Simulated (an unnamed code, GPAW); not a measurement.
# stanene bilayer, AA': converging a work function

Wanted: a convergence study on the slab stanene bilayer, AA'.

Method: unnamed-code plane waves; layer without images along its normal, relaxation of atoms and in-plane cell, with D3(BJ) dispersion, in the first sound run; inputs show where later runs differ, in GPAW 26.7.0 and the unnamed code.

### 1. The structure

The cell holds 4 atoms: 4 Sn. Cell: a = 4.670 Å, b = 4.670 Å, c = 22.700 Å, α = 90.0°, β = 90.0°, γ = 120.0°. Regions: layer 1: stanene, 2 atoms (2 Sn); layer 2: stanene, 2 atoms (2 Sn). Vacuum lies along c.

### 2. Relaxing the atoms

The atoms are relaxed first, since the surface dipole, and with it the work function, follows the positions of the outer layers.

Contents of input.yaml:

```yaml
crystal:
  lattice:
    - [4.67, 0.0, 0.0]
    - [-2.335, 4.0443386357, 0.0]
    - [0.0, 0.0, 22.7000000011]
  atoms:
    - { symbol: Sn, position: [0.6666666667, 0.3333333333, 0.3964757709] }
    - { symbol: Sn, position: [0.3333333333, 0.6666666667, 0.4339207048] }
    - { symbol: Sn, position: [0.3333333333, 0.6666666667, 0.5660792952] }
    - { symbol: Sn, position: [0.6666666667, 0.3333333333, 0.6035242291] }
  periodic: [true, true, false]
kpoints:
  mp_grid: { grid: [9, 9, 1] }
hamiltonian:
  xc: pbe
  dispersion: d3bj
scf:
  occupations: { method: fermi_dirac, width: 0.05 }
relax:
  f_tol: 0.01
  max_steps: 90
  cell: {}
```

Run with:

```
$ dft run input.yaml --threads 4 --pin off --max-ram 8192MiB --backend cpu --events-out ev --progress --plain --runs-dir out
```

Numbers of over 12 decimals in the logs are rounded to 6 here.

The program printed:

```text
Warning: crystal.periodic: the lattice vector that does not repeat stood 0.000° off the slab's normal, 22.700 Å along it as the deck builds it. The run solves the slab on a vector along the normal, 33.200 Å long, with every atom where it was (on the deck's vector they left 18.00 Å outside them, and the widest stretch free of ions among them is 3.00 Å). A fractional position that the run reports is one of the run's ce [...]
crystal.periodic: the lattice vector that does not repeat stood 0.000° off the slab's normal, 22.700 Å along it as the deck builds it. The run solves the slab on a vector along the normal, 33.200 Å long, with every atom where it was (on the deck's vector they left 18.00 Å outside them, and the widest stretch free of ions among them is 3.00 Å). A fractional position that the run reports is one of the run's cell, which [...]
Engine: dft, x86_64-unknown-linux-gnu
Pseudopotentials: kind: paw
Pseudopotential: Sn, paw, valence charge 14, recommended cutoff 420 eV (normal), Sn.paw
Functional definition: PBE
  parameter kappa = 0.804
  parameter beta = 0.066725
  exchange = pbe_x(kappa = kappa, mu = beta*pi^2/3)
  correlation = pbe_c(beta = beta)
Crystal: 4 atoms, lattice volume = 627.050 Å³
Basis set: ecut = 420 eV, 12273 PW (Γ), exchange–correlation on 64×64×450 points (8 copies of the dense FFT grid, shifted against one another)
Bands: 34, of which v1, the nominal top of the filled ones, is band 28 counted from 1 (27 counted from 0)
Symmetry: 12 space group operations
Space group: P-6m2 (ITA 187), of the structure as read, at distance tolerance 8.6e-5 Å
k-points: 12 of 81 (time reversal used)
Non-local potential: Sn, projectors of the file, l = 0: 2, l = 1: 2, l = 2: 2, l = 3: 2
PAW form: soft (Blöchl's): semilocal exchange-correlation on the pseudo side does not see the compensation charge
PAW one-centre angular grid: Sn, 590 points (default); XC on 64 Gauss nodes
Initial density: superposition of atomic densities (neutral atoms: chi_scale 0, normalization atom), corrected by the library's trained network
Initial wavefunctions: pseudopotential atomic-orbital guess
Functional: x = pbe(κ = 0.804, μ = 0.219515), c = pbe(β = 0.066725)
SCF iter   1: F=—  HF=-24096.229107 eV  |F-HF|=—  |Δ(HF+E_count)|=         —  Δρ=1.37e-3  dr2=3.71e-2  ethr=1.77e-3  ⟨swp⟩=10.9  Hψ=2302  notcnv=0  defer=1
preconditioner: auto → LDOS  [metal: Δε(μ)=0.071 eV  Ē_g=18.958 eV  σ=0.050 eV  W_gap=0.34  n_scr=84 (ndim 8)  ℏωp=11.1 eV  f_vac=0.733  D(μ)=4.29/eV (n_scr^D=10)  β→1.0]
SCF iter   2: F=—  HF=-24096.223226 eV  |F-HF|=—  |Δ(HF+E_count)|=   5.88e-3  Δρ=1.04e-3  dr2=1.18e-2  ethr=6.62e-5  ⟨swp⟩=3.8  Hψ=1125  notcnv=0  defer=9
SCF iter   3: F=—  HF=-24096.221612 eV  |F-HF|=—  |Δ(HF+E_count)|=   1.61e-3  Δρ=4.85e-4  dr2=4.64e-3  ethr=2.11e-5  ⟨swp⟩=2.5  Hψ=829  notcnv=0  defer=9
SCF iter   4: F=—  HF=-24096.220796 eV  |F-HF|=—  |Δ(HF+E_count)|=   8.17e-4  Δρ=1.99e-4  dr2=9.47e-4  ethr=8.29e-6  ⟨swp⟩=2.8  Hψ=811  notcnv=0  defer=9
SCF iter   5: F=—  HF=-24096.220641 eV  |F-HF|=—  |Δ(HF+E_count)|=   1.55e-4  Δρ=4.86e-5  dr2=3.64e-5  ethr=1.69e-6  ⟨swp⟩=3.2  Hψ=771  notcnv=0  defer=9
SCF iter   6: F=—  HF=-24096.220645 eV  |F-HF|=—  |Δ(HF+E_count)|=   4.44e-6  Δρ=1.52e-5  dr2=3.88e-6  ethr=6.51e-8  ⟨swp⟩=3.2  Hψ=941  notcnv=0  defer=9
SCF iter   7: F=—  HF=-24096.220646 eV  |F-HF|=—  |Δ(HF+E_count)|=   1.19e-6  Δρ=3.00e-6  dr2=1.03e-7  ethr=1.79e-10  ⟨swp⟩=5.9  Hψ=2366  notcnv=0
SCF iter   8: F=-24096.220647 eV  HF=-24096.220647 eV  |F-HF|=1.25e-8  |Δ(HF+E_count)|=   2.02e-7  Δρ=7.92e-7  dr2=6.11e-9  ethr=1.79e-10  ⟨swp⟩=5.6  Hψ=1377  notcnv=0
SCF 1 converged in 8 iterations: F = -24096.220647 eV  dr2 = 6.11e-9
  greatest PAW one-centre occupation: 0.991 electrons in one spin orbital (limit 2), on the Sn atom at site 0 (counted from 0), in its partial waves of l = 2
relax step   1: F+E_penalty+E_count = -24096.22064661 eV  Δ(F+E_penalty+E_count) = +0.000e0 eV  max|allowed force component| = 2.547e-1 eV/Å  Δτ_max = 0.0000 Å  P = +0.188 N/m  Ω = 627.050 Å³  fix = [c, alpha, beta]  reactions: c +0.000 N/m  (8 SCF iters, dr2 threshold 1.00e-7 eV, accepted)
Crystal: 4 atoms, lattice volume = 621.789 Å³
Basis set: ecut = 420 eV, 12201 PW (Γ), exchange–correlation on 64×64×450 points (8 copies of the dense FFT grid, shifted against one another)
Initial density: handed on by an earlier stage of this run
Initial wavefunctions: those handed on with the density
iter 1 solved again at ethr=1.55e-5 eV; its pass at ethr=3.10e-3 eV (dr2=8.70e-3 eV) is discarded
SCF iter   1: F=—  HF=-24096.248144 eV  |F-HF|=—  |Δ(HF+E_count)|=         —  Δρ=1.41e-3  dr2=8.44e-3  ethr=1.55e-5  ⟨swp⟩=3.2  Hψ=2841  notcnv=0
preconditioner: auto → LDOS  [metal: Δε(μ)=0.088 eV  Ē_g=18.884 eV  σ=0.050 eV  W_gap=0.37  n_scr=84 (ndim 8)  ℏωp=11.1 eV  f_vac=0.727  D(μ)=4.46/eV (n_scr^D=12)  β→1.0]
SCF iter   2: F=—  HF=-24096.248052 eV  |F-HF|=—  |Δ(HF+E_count)|=   9.26e-5  Δρ=6.66e-4  dr2=3.81e-3  ethr=1.51e-5  ⟨swp⟩=2.5  Hψ=822  notcnv=0
SCF iter   3: F=—  HF=-24096.246916 eV  |F-HF|=—  |Δ(HF+E_count)|=   1.14e-3  Δρ=2.45e-4  dr2=5.08e-4  ethr=6.81e-6  ⟨swp⟩=3.0  Hψ=882  notcnv=0
SCF iter   4: F=—  HF=-24096.246867 eV  |F-HF|=—  |Δ(HF+E_count)|=   4.85e-5  Δρ=7.17e-5  dr2=4.99e-5  ethr=9.08e-7  ⟨swp⟩=2.4  Hψ=766  notcnv=0
SCF iter   5: F=—  HF=-24096.246872 eV  |F-HF|=—  |Δ(HF+E_count)|=   5.07e-6  Δρ=3.07e-5  dr2=7.03e-6  ethr=8.91e-8  ⟨swp⟩=2.4  Hψ=765  notcnv=0
SCF iter   6: F=—  HF=-24096.246871 eV  |F-HF|=—  |Δ(HF+E_count)|=   1.71e-6  Δρ=7.53e-6  dr2=7.94e-7  ethr=1.25e-8  ⟨swp⟩=3.1  Hψ=939  notcnv=0
SCF iter   7: F=-24096.246871 eV  HF=-24096.246871 eV  |F-HF|=1.81e-8  |Δ(HF+E_count)|=   2.96e-7  Δρ=2.14e-6  dr2=6.47e-8  ethr=7.14e-10  ⟨swp⟩=6.4  Hψ=1691  notcnv=0
SCF 2 converged in 7 iterations: F = -24096.246871 eV  dr2 = 6.47e-8
relax step   2: F+E_penalty+E_count = -24096.24687095 eV  Δ(F+E_penalty+E_count) = -2.622e-2 eV  max|allowed force component| = 4.981e-2 eV/Å  Δτ_max = 0.1089 Å  P = -0.645 N/m  Ω = 621.789 Å³  energy of the carried Pulay correction = +1.887e-4 eV  fix = [c, alpha, beta]  reactions: c -0.000 N/m  (7 SCF iters, dr2 threshold 4.00e-7 eV, accepted)
Crystal: 4 atoms, lattice volume = 614.154 Å³
Basis set: ecut = 420 eV, 12021 PW (Γ), exchange–correlation on 64×64×450 points (8 copies of the dense FFT grid, shifted against one another)
iter 1 solved again at ethr=1.27e-6 eV; its pass at ethr=3.10e-3 eV (dr2=7.12e-4 eV) is discarded
SCF iter   1: F=—  HF=-24096.253342 eV  |F-HF|=—  |Δ(HF+E_count)|=         —  Δρ=2.86e-4  dr2=6.94e-4  ethr=1.27e-6  ⟨swp⟩=3.5  Hψ=3033  notcnv=0
preconditioner: auto → LDOS  [metal: Δε(μ)=0.019 eV  Ē_g=18.893 eV  σ=0.050 eV  W_gap=0.09  n_scr=72 (ndim 8)  ℏωp=11.2 eV  f_vac=0.726  D(μ)=4.27/eV (n_scr^D=10)  β→1.0]
SCF iter   2: F=—  HF=-24096.253208 eV  |F-HF|=—  |Δ(HF+E_count)|=   1.34e-4  Δρ=1.23e-4  dr2=1.04e-4  ethr=1.24e-6  ⟨swp⟩=2.1  Hψ=746  notcnv=0
SCF iter   3: F=—  HF=-24096.253232 eV  |F-HF|=—  |Δ(HF+E_count)|=   2.37e-5  Δρ=6.82e-5  dr2=6.26e-5  ethr=1.86e-7  ⟨swp⟩=3.0  Hψ=828  notcnv=0
SCF iter   4: F=—  HF=-24096.253219 eV  |F-HF|=—  |Δ(HF+E_count)|=   1.30e-5  Δρ=1.84e-5  dr2=6.54e-6  ethr=1.12e-7  ⟨swp⟩=2.2  Hψ=734  notcnv=0
SCF iter   5: F=—  HF=-24096.253219 eV  |F-HF|=—  |Δ(HF+E_count)|=   3.25e-7  Δρ=6.97e-6  dr2=6.59e-7  ethr=1.17e-8  ⟨swp⟩=3.1  Hψ=799  notcnv=0
SCF iter   6: F=-24096.253219 eV  HF=-24096.253219 eV  |F-HF|=1.49e-8  |Δ(HF+E_count)|=   3.57e-8  Δρ=2.41e-6  dr2=6.96e-8  ethr=7.14e-10  ⟨swp⟩=6.6  Hψ=1717  notcnv=0
SCF 3 converged in 6 iterations: F = -24096.253219 eV  dr2 = 6.96e-8
relax step   3: F+E_penalty+E_count = -24096.25321854 eV  Δ(F+E_penalty+E_count) = -6.348e-3 eV  max|allowed force component| = 4.352e-2 eV/Å  Δτ_max = 0.0206 Å  P = -0.347 N/m  Ω = 614.154 Å³  energy of the carried Pulay correction = +4.655e-4 eV  fix = [c, alpha, beta]  reactions: c -0.000 N/m  (6 SCF iters, dr2 threshold 4.00e-7 eV, accepted)
[...]
relax step   4: F+E_penalty+E_count = -24096.25526628 eV  Δ(F+E_penalty+E_count) = -2.048e-3 eV  max|allowed force component| = 2.313e-2 eV/Å  Δτ_max = 0.0063 Å  P = +0.081 N/m  Ω = 607.496 Å³  energy of the carried Pulay correction = +7.096e-4 eV  fix = [c, alpha, beta]  reactions: c +0.000 N/m  (6 SCF iters, dr2 threshold 1.39e-7 eV, accepted)
[...]
relax step   5: F+E_penalty+E_count = -24096.25542240 eV  Δ(F+E_penalty+E_count) = -1.561e-4 eV  max|allowed force component| = 8.360e-3 eV/Å  Δτ_max = 0.0077 Å  P = +0.004 N/m  Ω = 607.616 Å³  energy of the carried Pulay correction = +7.052e-4 eV  fix = [c, alpha, beta]  reactions: c +0.000 N/m  (6 SCF iters, dr2 threshold 3.34e-8 eV, accepted)
Initial wavefunctions: pseudopotential atomic-orbital guess (no wavefunctions were taken with the density)
iter 1 solved again at ethr=8.32e-8 eV; its pass at ethr=3.10e-3 eV (dr2=4.66e-5 eV) is discarded
SCF iter   1: F=—  HF=-24096.254725 eV  |F-HF|=—  |Δ(HF+E_count)|=         —  Δρ=1.49e-5  dr2=2.34e-7  ethr=8.32e-8  ⟨swp⟩=6.3  Hψ=4148  notcnv=0
SCF iter   2: F=—  HF=-24096.254749 eV  |F-HF|=—  |Δ(HF+E_count)|=   2.36e-5  Δρ=5.36e-6  dr2=1.03e-7  ethr=4.17e-10  ⟨swp⟩=3.4  Hψ=1080  notcnv=0
SCF iter   3: F=—  HF=-24096.254749 eV  |F-HF|=—  |Δ(HF+E_count)|=   5.25e-8  Δρ=1.02e-6  dr2=4.69e-9  ethr=1.84e-10  ⟨swp⟩=2.2  Hψ=781  notcnv=0
SCF iter   4: F=—  HF=-24096.254749 eV  |F-HF|=—  |Δ(HF+E_count)|=   2.81e-9  Δρ=1.51e-7  dr2=2.33e-10  ethr=8.38e-12  ⟨swp⟩=3.0  Hψ=868  notcnv=0
SCF iter   5: F=—  HF=-24096.254749 eV  |F-HF|=—  |Δ(HF+E_count)|=   1.18e-9  Δρ=6.43e-8  dr2=5.77e-11  ethr=1.00e-12  ⟨swp⟩=2.3  Hψ=778  notcnv=0
SCF iter   6: F=-24096.254749 eV  HF=-24096.254749 eV  |F-HF|=9.09e-11  |Δ(HF+E_count)|=  1.35e-10  Δρ=1.99e-8  dr2=1.28e-11  ethr=1.00e-12  ⟨swp⟩=9.2  Hψ=2406  notcnv=0
SCF 6 converged in 6 iterations: F = -24096.254749 eV  dr2 = 1.28e-11
relax step   6: F+E_penalty+E_count = -24096.25474901 eV  Δ(F+E_penalty+E_count) = +6.734e-4 eV  max|allowed force component| = 8.227e-3 eV/Å  Δτ_max = 0.0000 Å  P = +0.003 N/m  Ω = 607.616 Å³  fix = [c, alpha, beta]  reactions: c +0.000 N/m  stress off target by 2.65e-3 N/m on what of the cell is left free  SCF on the basis re-selected at this cell (its energy is not comparable with the rows above)  (6 SCF iters)
basis re-selected at this cell: Δ(F+E_penalty+E_count) = +6.734e-4 eV, ΔP = -0.001 N/m vs the last step (what re-selecting the basis moved, of the pressure what is left beyond the Pulay correction that the steps carried, after the strain that the cell walked since its last selection, with what the two solves' SCF thresholds leave and, on support functions, any second-order correction that the steps lacked; it is no m [...]
SCF converged after 6 iterations
Free energy (F): -24096.254749 eV
Harris-Foulkes:  -24096.254749 eV  (|F-HF|=9.09e-11)
Internal energy: -24096.221948 eV  (E = F + TS)
E sigma→0 (E₀):  -24096.238349 eV
Entropy (-TS):   -0.032801 eV (-8.200 meV/atom)
Fermi energy:    -4.482441 eV
--- Per-component energies (eV) ---
  E_band       = -1153.654525
  E_kinetic    = 744.909995
  E_local      = -95905.631217  (includes V_loc(G=0)·N_el)
  E_nonlocal   = -129.060440
  E_hartree    = 47969.773249
  E_xc         = -1527.048483
  E_vxc        = -379.890461  (∫ρ·V_xc dr)
  E_paw        = -16546.623335  (= ΣΔE_a)
  E_vpaw       = -1423.528033  (= ΣTr[D̂ρ^β])
  E_aug_tail   = -0.000002  (compensation charges beyond the density's cutoff)
  E_ewald      = 41298.347896
  E_disp       = -0.889611  (pairwise vdW)
  E_smearing   = -0.032801  (= −TS)
  E_closure    = -0.000000  (closes the sum)
  Σ components = -24096.254749   (vs F -24096.254749, Δ=0.00e0)
--- Forces (eV/Å), atoms counted from 1 ---
  atom   1  Sn    -0.00000000     0.00000000     0.00636804
  atom   2  Sn     0.00000000    -0.00000000    -0.00822687
  atom   3  Sn     0.00000000    -0.00000000     0.00822687
  atom   4  Sn    -0.00000000     0.00000000    -0.00636804
  max |Σ_I F_I| component: 3.01e-17 eV/Å
--- 2D stress c σ (N/m, compression-positive) ---
        0.002653       0.000000       0.000000
        0.000000       0.002653       0.000000
        0.000000       0.000000       0.000000
  P = ½ c Tr σ = 0.0027 N/m
--- Relaxed structure (5 steps of the walk, 5 accepted, 1 SCFs on fresh bases) ---
  F+E_penalty+E_count = -24096.25474901 eV   max|allowed force component| = 8.227e-3 eV/Å   (the final SCF, on the basis selected at the relaxed cell)
  cell:  # Å, volume = 607.6160 Å³
    - [4.597061, 0, 0.0]
    - [-2.298530, 3.981171, 0.0]
    - [0.0, 0.0, 33.200000]
  atoms:
    - { symbol: Sn, position: [0.666667, 0.333333, 0.266856] }
    - { symbol: Sn, position: [0.333333, 0.666667, 0.297564] }
    - { symbol: Sn, position: [0.333333, 0.666667, 0.386171] }
    - { symbol: Sn, position: [0.666667, 0.333333, 0.416879] }
```

Wall time 19 s (4 threads of AMD EPYC 9R14 (Zen 4), shared host); peak memory 1 GiB.

Step by step:

```tsv
step	energy less that of the first step (eV)	largest force component (eV/Å)	volume (Å³)
1	0.0000	0.2547	627.05
2	-0.0262	0.0498	621.79
3	-0.0326	0.0435	614.15
4	-0.0346	0.0231	607.50
5	-0.0348	0.0084	607.62
6*	-0.0341	0.0082	607.62
```

Relaxation steps marked * repeat the geometry before them on a plane-wave basis chosen anew for their cell, so energy and pressure can jump there.

The run keeps the 12 symmetry operations that it works with, so distortions that break them were not tested.

```tsv
cell as run	before	after	change
a (Å)	4.670	4.597	-1.6 %
b (Å)	4.670	4.597	-1.6 %
```

The atoms that moved most (Å, along periodic axes as changes of fractional coordinates times the final cell, across vacuum about the mean position):

```tsv
atom	dx	dy	dz	length
Sn1	0.000	0.000	-0.140	0.140
Sn4	0.000	0.000	0.140	0.140
Sn2	0.000	0.000	0.029	0.029
Sn3	0.000	0.000	-0.029	0.029
```

Final coordinates:

```cif
data_structure
_symmetry_space_group_name_H-M 'P 1'
_symmetry_Int_Tables_number 1
_cell_length_a 4.5971
_cell_length_b 4.5971
_cell_length_c 33.2000
_cell_angle_alpha 90.000
_cell_angle_beta 90.000
_cell_angle_gamma 120.000
_cell_volume 607.62
loop_
_atom_site_label
_atom_site_type_symbol
_atom_site_fract_x
_atom_site_fract_y
_atom_site_fract_z
_atom_site_occupancy
Sn1 Sn 0.66667 0.33333 0.26686 1
Sn2 Sn 0.33333 0.66667 0.29756 1
Sn3 Sn 0.33333 0.66667 0.38617 1
Sn4 Sn 0.66667 0.33333 0.41688 1
```

Numbers from this step:

| Quantity | Value |
| --- | --- |
| free energy | -24096.2547 eV |
| smearing term TS | 0.03280 eV |
| symmetry operations | 12 |

The relaxation lowered the energy of the cell by 0.0341 eV.

### 3. Plane waves, PBE

The work function is the vacuum plateau of the electrostatic potential less the Fermi level; a dipole layer lets the two faces have plateaus of their own.

This step: GPAW, PAW setups; slab in vacuum (GPAW 26.7.0).

The cell differs from the one that the last finished run ended in (c 33.200 → 22.981 Å).

Contents of run.py:

```python
import json
import numpy as np
from ase import Atoms
from gpaw import GPAW, PW

slab = Atoms(
    ['Sn', 'Sn', 'Sn', 'Sn'],
    positions=[
        [2.29853, 1.32706, 9.00000],
        [-0.00000, 2.65411, 10.01953],
        [-0.00000, 2.65411, 12.96125],
        [2.29853, 1.32706, 13.98077]],
    cell=[[4.59706, 0.0, 0.0], [-2.29853, 3.98117, 0.0], [0.0, 0.0, 22.9808]],
    pbc=[True, True, False])

slab.calc = GPAW(mode=PW(400), xc='PBE', kpts={'size': (9, 9, 1), 'gamma': True},
                 occupations={'name': 'fermi-dirac', 'width': 0.05}, nbands='200%',
                 convergence={'density': 1e-05}, maxiter=200,
                 poissonsolver={'dipolelayer': 'xy'},
                 symmetry={'tolerance': 1e-3}, txt='slab.txt')
result = {}
energy = slab.get_potential_energy()
fermi = slab.calc.get_fermi_level()
v = slab.calc.get_electrostatic_potential().mean((0, 1)) - fermi
n = slab.calc.get_pseudo_density().mean((0, 1))
L = slab.cell[2, 2]
z = np.arange(len(v)) * L / len(v)
low, high = slab.positions[:, 2].min(), slab.positions[:, 2].max()
below, above = np.interp([low - 6.8, high + 6.8], z, v)
slopes = [np.interp(x, z, np.gradient(v, z)) for x in (low - 6.8, high + 6.8)]
eps = np.array([[slab.calc.get_eigenvalues(k, s) for k in range(len(slab.calc.get_ibz_k_points()))]
                for s in range(slab.calc.get_number_of_spins())]) - fermi
top, bottom = eps[eps < 0].max(), eps[eps > 0].min()
dipole = slab.get_dipole_moment()[2]
print(f'energy {energy:.4f} eV, Fermi level {fermi:.4f} eV, dipole {dipole:.5f} e A')
print(f'potential 6.8 A off the faces, from the Fermi level: lower {below:.4f} eV, upper {above:.4f} eV')
print(f'slope of the potential there: lower {slopes[0]:.5f}, upper {slopes[1]:.5f} eV/A')
print(f'nearest levels on the mesh: {top:.4f} and {bottom:.4f} eV')
print('magnetic moment', round(slab.get_magnetic_moment(), 3))
result.update(energy=energy, fermi=fermi, dipole=dipole, below=below, above=above, slopes=slopes, edges=[top, bottom],
              z=z.tolist(), v=v.tolist(), n=n.tolist(), positions=slab.positions.tolist(),
              forces=slab.get_forces(apply_constraint=False).tolist(), moments=slab.get_magnetic_moments().tolist())
json.dump(result, open('result.json', 'w'))
```

Run with:

```
$ OMP_NUM_THREADS=1 OPENBLAS_NUM_THREADS=1 python run.py
```

The program printed:

```text
energy -14.2527 eV, Fermi level -1.5783 eV, dipole -0.00026 e A
potential 6.8 A off the faces, from the Fermi level: lower 4.4896 eV, upper 4.4930 eV
slope of the potential there: lower -0.00009, upper 0.00009 eV/A
nearest levels on the mesh: -0.0073 and 0.0950 eV
magnetic moment 0.0
```

Numbers from this step:

```
dipole along the normal                    : -2.58e-4 e·Å
levels nearest the Fermi level on the mesh : -0.007276, 0.09500 eV from the Fermi level
upper work function                        : 4.493 eV
lower work function                        : 4.490 eV
```

The electrostatic potential energy of an electron (without an applied field's), less the Fermi level, planar mean oscillates, so the rows of the table below give means over windows of 1 Å about each position, cut where the curve ends. Its maxima inside the range that stand out by 2 % of the span (Å: eV): 9.5: -9.62, 11.5: 3.20, 13.5: -9.62. Its minima: 9.1: -10.6, 9.9: -10.7, 13.1: -10.7, 13.8: -10.6.

The electrostatic potential energy of an electron (without an applied field's), less the Fermi level, planar mean by z; means over each step:

z (Å), electrostatic potential energy of an electron (without an applied field's), less the Fermi level, planar mean (eV) and a bar from the least value:
```
        0        4.5 ##############################
        1        4.5 ##############################
        2        4.5 ##############################
        3        4.5 ##############################
        4        4.5 ##############################
        5        4.5 ##############################
        6        4.5 ##############################
        7        4.2 #############################
        8        1.4 #######################
        9       -8.8 #
       10       -8.9 
       11        1.1 ######################
       12        0.9 ######################
       13       -9.0 
       14       -8.6 #
       15        1.5 #######################
       16        4.2 #############################
       17        4.5 ##############################
       18        4.5 ##############################
       19        4.5 ##############################
       20        4.5 ##############################
       21        4.5 ##############################
       22        4.5 ##############################
```

The pseudo valence density, planar mean oscillates, so the rows of the table below give means over windows of 1.06 Å about each position, cut where the curve ends. Its maxima inside the range that stand out by 2 % of the span (Å: e/Å³): 8.9: 0.826, 10.0: 0.854, 13.0: 0.853, 14.0: 0.826. Its minima: 9.6: 0.542, 11.5: 0.0585, 13.4: 0.542.

Table of pseudo valence density, planar mean by z; means over each step:

```tsv
z (Å)	pseudo valence density, planar mean (e/Å³)
4.77	4.3e-5
5.83	5.7e-4
6.89	0.00747
7.95	0.0975
9.01	0.632
10.07	0.614
11.13	0.101
12.19	0.214
13.25	0.683
14.31	0.491
15.37	0.0423
16.43	0.00334
17.49	2.5e-4
18.55	1.9e-5
```

Force by atom:

```tsv
atom	x (eV/Å)	y (eV/Å)	z (eV/Å)	size
Sn1	0.0000	0.0000	-0.0424	0.0424
Sn2	0.0000	0.0000	-0.0756	0.0756
Sn3	0.0000	0.0000	0.0756	0.0756
Sn4	0.0000	0.0000	0.0424	0.0424
```

The potential is flat to 8.6e-5 eV/Å where it is read, so the vacuum is wide enough. The geometry is the other program's minimum (found with a dispersion term); here the largest force on a free atom is 0.076 eV/Å.

(Part 1 of 2 ends here.)

[Logs are printed without paths, hosts, clocks, repeated set-up lines and the standing remarks that a program may print on its own settings, such as how far it seeks lower states.]

[Hosts, paths, dates, database ids (printed as entryN), source tags and the programs' standing remarks are cut or masked in the printed files.]
